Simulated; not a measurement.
# BeAlGeH (built on the sites of a database entry of CaGaGeH): phonon inputs changed, part 2 of 2

Wanted: the effect of changed and faulty phonon settings on BeAlGeH (built on the sites of a database entry of CaGaGeH).

DFT PBEsol, scalar-relativistic, plane waves, PAW.

So far, highest frequency on the path or at a solved wavevector (cm⁻¹): step 3 (the dispersion) 1021.

The structure was built from a prototype and need not be the compound's stable phase.

### Step 4. Test: a typed displacement of 0.3 Å

The change under test: a typed displacement of 0.3 Å. A short step drowns in force noise and a long one picks up anharmonic terms. Against the base run the input also has finite displacements, to which this key belongs, in place of linear response, in the unit cell and a cap on SCF iterations.

Contents of input.yaml:

```yaml
crystal:
  lattice:
    - [2.7952054524, 2.3524e-06, 0.0]
    - [-1.3976047635, 2.4207177544, 0.0]
    - [0.0, 0.0, 6.8306594727]
  atoms:
    - { symbol: Be, position: [0.3333333333, 0.6666666667, 0.0044530811] }
    - { symbol: Al, position: [0.0, 0.0, 0.6644662451] }
    - { symbol: Ge, position: [0.6666666667, 0.3333333333, 0.3026019361] }
    - { symbol: H, position: [0.0, 0.0, 0.9472787377] }
kpoints:
  mp_grid: { grid: [18, 18, 8] }
hamiltonian:
  xc: pbesol
scf:
  occupations: { method: methfessel_paxton, width: 0.2 }
  max_iter: 70
output:
  eigenvalues: true
phonons:
  method: fd
  supercell: [1, 1, 1]
  amplitude: 0.3
```

Command:

```
$ dft run input.yaml --threads 4 --pin off --max-ram 7168MiB --backend cpu --events-out ev --progress --plain --runs-dir out
```

Numbers of over 12 decimals in the logs are rounded to 6 here.

The program printed:

```text
Engine: dft, aarch64-unknown-linux-gnu
Pseudopotentials: kind: paw
Pseudopotential: Be, paw, valence charge 2, recommended cutoff 420 eV (normal), Be.paw
Pseudopotential: Al, paw, valence charge 3, recommended cutoff 420 eV (normal), Al.paw
Pseudopotential: Ge, paw, valence charge 14, recommended cutoff 420 eV (normal), Ge.paw
Pseudopotential: H, paw, valence charge 1, recommended cutoff 420 eV (normal), H.paw
Functional definition: PBEsol
  exchange = pbesol_x
  correlation = pbesol_c
Crystal: 4 atoms, lattice volume = 46.219 Å³
Basis set: ecut = 420 eV, 911 PW (Γ), exchange–correlation on 40×40×96 points (8 copies of the dense FFT grid, shifted against one another)
Bands: 14, of which v1, the nominal top of the filled ones, is band 10 counted from 1 (9 counted from 0)
Symmetry: 6 space group operations
k-points: 266 of 2592 (time reversal used)
Non-local potential: Be, projectors of the file, l = 0: 2, l = 1: 2, l = 2: 1
Non-local potential: Al, projectors of the file, l = 0: 2, l = 1: 2, l = 2: 1
Non-local potential: Ge, projectors of the file, l = 0: 2, l = 1: 2, l = 2: 3, l = 3: 1
Non-local potential: H, projectors of the file, l = 0: 2, l = 1: 1
PAW form: soft (Blöchl's): semilocal exchange-correlation on the pseudo side does not see the compensation charge
PAW frozen core: Be, regenerated for the run's functional, and the local potential with it (the file was generated under x = pbe(κ = 0.804, μ = 0.219515), c = pbe(β = 0.066725))
PAW frozen core: Al, regenerated for the run's functional, and the local potential with it (the file was generated under x = pbe(κ = 0.804, μ = 0.219515), c = pbe(β = 0.066725))
PAW frozen core: Ge, regenerated for the run's functional, and the local potential with it (the file was generated under x = pbe(κ = 0.804, μ = 0.219515), c = pbe(β = 0.066725))
PAW one-centre angular grid: Be, 110 points (default); XC on 64 Gauss nodes
PAW one-centre angular grid: Al, 110 points (default); XC on 64 Gauss nodes
PAW one-centre angular grid: Ge, 590 points (default); XC on 64 Gauss nodes
PAW one-centre angular grid: H, 110 points (default); XC on 64 Gauss nodes
Initial density: superposition of atomic densities (neutral atoms: chi_scale 0, normalization atom), corrected by the library's trained network
Initial wavefunctions: pseudopotential atomic-orbital guess
Functional: x = pbesol(κ = 0.804, μ = 0.123457), c = pbesol(β = 0.046)
SCF iter   1: F=—  HF=-4882.855616 eV  |F-HF|=—  |Δ(HF+E_count)|=         —  Δρ=3.41e-3  dr2=1.51e-2  ethr=1.77e-3  ⟨swp⟩=5.6  Hψ=20981  notcnv=0
preconditioner: auto → none  [metal: Δε(μ)=0.012 eV  Ē_g=8.886 eV  σ=0.200 eV  W_gap=0.05  n_scr=4 (ndim 8)  ℏωp=17.3 eV  f_vac=0.000  D(μ)=0.91/eV (n_scr^D=4)  sad-step TF]
SCF iter   2: F=—  HF=-4882.853863 eV  |F-HF|=—  |Δ(HF+E_count)|=   1.75e-3  S|Δr|=    0.00e0  Δρ=2.22e-3  dr2=8.47e-3  ethr=7.55e-5  ⟨swp⟩=1.0  Hψ=5852  notcnv=0
[...]
SCF iter   9: F=-4882.852274 eV  HF=-4882.852274 eV  |F-HF|=1.21e-10  |Δ(HF+E_count)|=  5.46e-12  S|Δr|=    0.00e0  Δρ=3.79e-7  dr2=1.44e-10  ethr=5.00e-12  ⟨swp⟩=5.0  Hψ=13183  notcnv=0
the search or the solves at the SCF's close seem to have found levels that the self-consistency loop had missed (the run counts 1). By its estimate they hold under 1e-12 electrons; where the run keeps them, the occupations were computed again with them
SCF 1 converged in 9 iterations: F = -4882.852274 eV  dr2 = 1.44e-10
[...]
Symmetry: 2 space group operations
k-points: 695 of 2592 (time reversal used)
[...]
SCF 2 converged in 9 iterations: F = -4882.772425 eV  dr2 = 9.48e-11
[...]
SCF 3 converged in 9 iterations: F = -4882.788197 eV  dr2 = 4.29e-11
[...]
SCF 4 converged in 10 iterations: F = -4882.668818 eV  dr2 = 8.02e-12
[...]
SCF 5 converged in 10 iterations: F = -4882.763649 eV  dr2 = 1.61e-11
[...]
SCF 6 converged in 9 iterations: F = -4882.773900 eV  dr2 = 3.96e-11
[...]
SCF 7 converged in 9 iterations: F = -4882.691630 eV  dr2 = 2.09e-11
[...]
SCF 8 converged in 9 iterations: F = -4882.767483 eV  dr2 = 6.52e-12
[...]
the harmonic batch is solved at displacements of 0.0375 Å and a dr2 threshold of 1.0e-9 eV too, to whose constants those of the typed 0.3 Å and 1.0e-9 eV are held (scf.occupations.method, Limitations)
[...]
the search or the solves at the SCF's close seem to have found levels that the self-consistency loop had missed (the run counts 1). By its estimate they hold under 1e-12 electrons; where the run keeps them, the occupations were computed again with them
[...]
WARN: the harmonic batch is taken at displacements of 0.0375 Å and a dr2 threshold of 1.0e-9 eV from here on, in place of the typed 0.3 Å and 1.0e-9 eV, a step that its levels, its solves or its constants may not bear out (scf.occupations.method, Limitations); of what is allowed (1 % of a squared frequency or a pattern's product, and what the solves leave) the two part by 56.31
the harmonic batch is solved at displacements of 0.01875 Å and a dr2 threshold of 1.0e-9 eV too, to whose constants those of 0.0375 Å and 1.0e-9 eV are held (scf.occupations.method, Limitations)
[...]
the search or the solves at the SCF's close seem to have found levels that the self-consistency loop had missed (the run counts 1). By its estimate they hold under 1e-12 electrons; where the run keeps them, the occupations were computed again with them
[...]
eigensolver tolerance schedule calibrated: the retry pair's looser diagonalisation under-reported the residual by θ = 0.40 (0.12/decade); ethr = c·dr2/N_el runs at the constant in force after the calibration composes with the one it found (an armed cap, an earlier calibration), c = 6.8e-2
[...]
SCF 23 converged in 8 iterations: F = -4882.851808 eV  dr2 = 8.64e-12
[...]
SCF 24 converged in 8 iterations: F = -4882.851910 eV  dr2 = 2.59e-12
[...]
SCF 25 converged in 8 iterations: F = -4882.851895 eV  dr2 = 2.65e-12
[...]
SCF 26 converged in 7 iterations: F = -4882.851947 eV  dr2 = 3.96e-11
```

It took 4 min on 4 threads of Arm Neoverse V2, shared host; peak memory 0.84 GiB.

The run was cut off at its time limit.

The program's message: “Warning: RAYON”

The fault put into the input: a displacement far too long.

### Step 5. Test: a typed displacement of 0.08 Å

The change under test: a typed displacement of 0.08 Å. A short step drowns in force noise and a long one picks up anharmonic terms. Against the base run the input also has finite displacements, to which this key belongs, in place of linear response, in the unit cell.

Edit input.yaml of step 4 so:

```diff
@@ -16,3 +16,2 @@
   occupations: { method: methfessel_paxton, width: 0.2 }
-  max_iter: 70
 output:
@@ -22,2 +21,2 @@
   supercell: [1, 1, 1]
-  amplitude: 0.3
+  amplitude: 0.08
```

The program printed:

```text
Engine: dft, aarch64-unknown-linux-gnu
Pseudopotentials: kind: paw
Pseudopotential: Be, paw, valence charge 2, recommended cutoff 420 eV (normal), Be.paw
Pseudopotential: Al, paw, valence charge 3, recommended cutoff 420 eV (normal), Al.paw
Pseudopotential: Ge, paw, valence charge 14, recommended cutoff 420 eV (normal), Ge.paw
Pseudopotential: H, paw, valence charge 1, recommended cutoff 420 eV (normal), H.paw
Functional definition: PBEsol
  exchange = pbesol_x
  correlation = pbesol_c
Crystal: 4 atoms, lattice volume = 46.219 Å³
Basis set: ecut = 420 eV, 911 PW (Γ), exchange–correlation on 40×40×96 points (8 copies of the dense FFT grid, shifted against one another)
Bands: 14, of which v1, the nominal top of the filled ones, is band 10 counted from 1 (9 counted from 0)
Symmetry: 6 space group operations
k-points: 266 of 2592 (time reversal used)
Non-local potential: Be, projectors of the file, l = 0: 2, l = 1: 2, l = 2: 1
Non-local potential: Al, projectors of the file, l = 0: 2, l = 1: 2, l = 2: 1
Non-local potential: Ge, projectors of the file, l = 0: 2, l = 1: 2, l = 2: 3, l = 3: 1
Non-local potential: H, projectors of the file, l = 0: 2, l = 1: 1
PAW form: soft (Blöchl's): semilocal exchange-correlation on the pseudo side does not see the compensation charge
PAW frozen core: Be, regenerated for the run's functional, and the local potential with it (the file was generated under x = pbe(κ = 0.804, μ = 0.219515), c = pbe(β = 0.066725))
PAW frozen core: Al, regenerated for the run's functional, and the local potential with it (the file was generated under x = pbe(κ = 0.804, μ = 0.219515), c = pbe(β = 0.066725))
PAW frozen core: Ge, regenerated for the run's functional, and the local potential with it (the file was generated under x = pbe(κ = 0.804, μ = 0.219515), c = pbe(β = 0.066725))
PAW one-centre angular grid: Be, 110 points (default); XC on 64 Gauss nodes
PAW one-centre angular grid: Al, 110 points (default); XC on 64 Gauss nodes
PAW one-centre angular grid: Ge, 590 points (default); XC on 64 Gauss nodes
PAW one-centre angular grid: H, 110 points (default); XC on 64 Gauss nodes
Initial density: superposition of atomic densities (neutral atoms: chi_scale 0, normalization atom), corrected by the library's trained network
Initial wavefunctions: pseudopotential atomic-orbital guess
Functional: x = pbesol(κ = 0.804, μ = 0.123457), c = pbesol(β = 0.046)
SCF iter   1: F=—  HF=-4882.855616 eV  |F-HF|=—  |Δ(HF+E_count)|=         —  Δρ=3.41e-3  dr2=1.51e-2  ethr=1.77e-3  ⟨swp⟩=5.6  Hψ=20981  notcnv=0
preconditioner: auto → none  [metal: Δε(μ)=0.012 eV  Ē_g=8.886 eV  σ=0.200 eV  W_gap=0.05  n_scr=4 (ndim 8)  ℏωp=17.3 eV  f_vac=0.000  D(μ)=0.91/eV (n_scr^D=4)  sad-step TF]
SCF iter   2: F=—  HF=-4882.853863 eV  |F-HF|=—  |Δ(HF+E_count)|=   1.75e-3  S|Δr|=    0.00e0  Δρ=2.22e-3  dr2=8.47e-3  ethr=7.55e-5  ⟨swp⟩=1.0  Hψ=5852  notcnv=0
[...]
SCF iter   9: F=-4882.852274 eV  HF=-4882.852274 eV  |F-HF|=1.21e-10  |Δ(HF+E_count)|=  5.46e-12  S|Δr|=    0.00e0  Δρ=3.79e-7  dr2=1.44e-10  ethr=5.00e-12  ⟨swp⟩=5.0  Hψ=13183  notcnv=0
the search or the solves at the SCF's close seem to have found levels that the self-consistency loop had missed (the run counts 1). By its estimate they hold under 1e-12 electrons; where the run keeps them, the occupations were computed again with them
SCF 1 converged in 9 iterations: F = -4882.852274 eV  dr2 = 1.44e-10
[...]
Symmetry: 2 space group operations
k-points: 695 of 2592 (time reversal used)
[...]
SCF 2 converged in 8 iterations: F = -4882.847345 eV  dr2 = 5.88e-11
[...]
SCF 3 converged in 7 iterations: F = -4882.847621 eV  dr2 = 2.58e-11
[...]
SCF 4 converged in 9 iterations: F = -4882.842657 eV  dr2 = 5.91e-12
[...]
SCF 5 converged in 8 iterations: F = -4882.844364 eV  dr2 = 3.48e-12
[...]
SCF 6 converged in 8 iterations: F = -4882.846141 eV  dr2 = 4.96e-11
[...]
SCF 7 converged in 7 iterations: F = -4882.844653 eV  dr2 = 7.16e-11
[...]
SCF 8 converged in 8 iterations: F = -4882.846382 eV  dr2 = 4.68e-11
[...]
the harmonic batch is solved at displacements of 0.04 Å and a dr2 threshold of 1.0e-9 eV too, to whose constants those of the typed 0.08 Å and 1.0e-9 eV are held (scf.occupations.method, Limitations)
[...]
the search or the solves at the SCF's close seem to have found levels that the self-consistency loop had missed (the run counts 1). By its estimate they hold under 1e-12 electrons; where the run keeps them, the occupations were computed again with them
[...]
WARN: the harmonic batch is taken at displacements of 0.04 Å and a dr2 threshold of 1.0e-9 eV from here on, in place of the typed 0.08 Å and 1.0e-9 eV, a step that its levels, its solves or its constants may not bear out (scf.occupations.method, Limitations); of what is allowed (1 % of a squared frequency or a pattern's product, and what the solves leave) the two part by 3.01
the harmonic batch is solved at displacements of 0.02 Å and a dr2 threshold of 1.0e-9 eV too, to whose constants those of 0.04 Å and 1.0e-9 eV are held (scf.occupations.method, Limitations)
[...]
the search or the solves at the SCF's close seem to have found levels that the self-consistency loop had missed (the run counts 1). By its estimate they hold under 1e-12 electrons; where the run keeps them, the occupations were computed again with them
[...]
eigensolver tolerance schedule calibrated: the retry pair's looser diagonalisation under-reported the residual by θ = 0.38 (0.12/decade); ethr = c·dr2/N_el runs at the constant in force after the calibration composes with the one it found (an armed cap, an earlier calibration), c = 7.0e-2
[...]
SCF 22 converged in 8 iterations: F = -4882.851716 eV  dr2 = 1.28e-11
[...]
SCF 23 converged in 8 iterations: F = -4882.851744 eV  dr2 = 9.16e-12
[...]
SCF 24 converged in 8 iterations: F = -4882.851861 eV  dr2 = 3.22e-12
[...]
SCF 25 converged in 8 iterations: F = -4882.851842 eV  dr2 = 2.92e-12
[...]
```

It took 3.6 min on 4 threads; peak memory 0.83 GiB.

The run was cut off at its time limit.

The program's message: “Warning: RAYON”

### Step 6. Outcome

```
highest optical mode at the zone centre (no LO-TO term), base : 911 cm⁻¹
lowest optical zone-centre mode, base                         : 54.9 cm⁻¹
```

In words: With a typed displacement of 0.3 Å the run was stopped at its time limit after 240 s, which says nothing on the setting. With a typed displacement of 0.08 Å the run was stopped at its time limit after 216 s, which says nothing on the setting. The base run itself has imaginary modes: it ran to its end, but the structure is not a minimum. The q mesh stands for a supercell only 8.4 Å across, so branches between the solved wavevectors are rough. With no gap, or one that is small against the smearing, the frequencies hang on the k mesh and the smearing, most of all near Kohn anomalies. A phonon run warned that its eigensolver left some bands unconverged in a pass. The starting cell was built on a prototype and not taken from a measurement, so the phase need not exist. These are harmonic frequencies at zero temperature: anharmonic shifts, linewidths and thermal expansion are left out.

[Logs are printed without paths, hosts, clocks, repeated set-up lines and the standing remarks that a program may print on its own settings, such as how far it seeks lower states.]

[Hosts, paths, dates, database ids (printed as entryN), source tags and the programs' standing remarks are cut or masked in the printed files.]
